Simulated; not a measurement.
Entries from a set of simulations; values are calculated unless marked as measured.

```json
{"subject": "Hf2CF2 monolayer: relaxing the cell for a phonon run", "lattice_ang": [[3.2752, 0.0, 0.0], [-1.6376, 2.8364, 0.0], [0.0, 0.0, 33.2]], "atoms": [["C", 0.0, 1.0, 0.3012], ["Hf", 0.3333, 0.6667, 0.3373], ["Hf", 0.6667, 0.3333, 0.2651], ["F", 0.6667, 0.3333, 0.3781], ["F", 0.3333, 0.6667, 0.2243]], "method": "DFT PBE, scalar-relativistic, plane waves, PAW", "program": "unnamed code", "settings_of_one_run": "cutoff 420 eV, 12×12×1 k-mesh, Methfessel-Paxton occupations, smearing width 0.2 eV", "cost": "4 runs, 56 s in all on 4 threads of Arm Neoverse V2, shared host (the runs of this entry)", "notes": "Values taken over the cell’s volume include its vacuum. The program’s warnings: xc potential rough in thin density. Spin-orbit coupling is left out, which can matter for the heavy elements here. The starting cell was built on a prototype and not taken from a measurement.", "results": {"space_group_after_relaxation_within_0p01_a": "P-3m1", "lattice_constant_a": "3.275 Å", "lattice_constant_b": "3.275 Å", "area_per_atom": "1.86 Å²"}}
```

[Logs are printed without paths, hosts, clocks, repeated set-up lines and the standing remarks that a program may print on its own settings, such as how far it seeks lower states.]

[Hosts, paths, dates, database ids (printed as entryN), source tags and the programs' standing remarks are cut or masked in the printed files.]
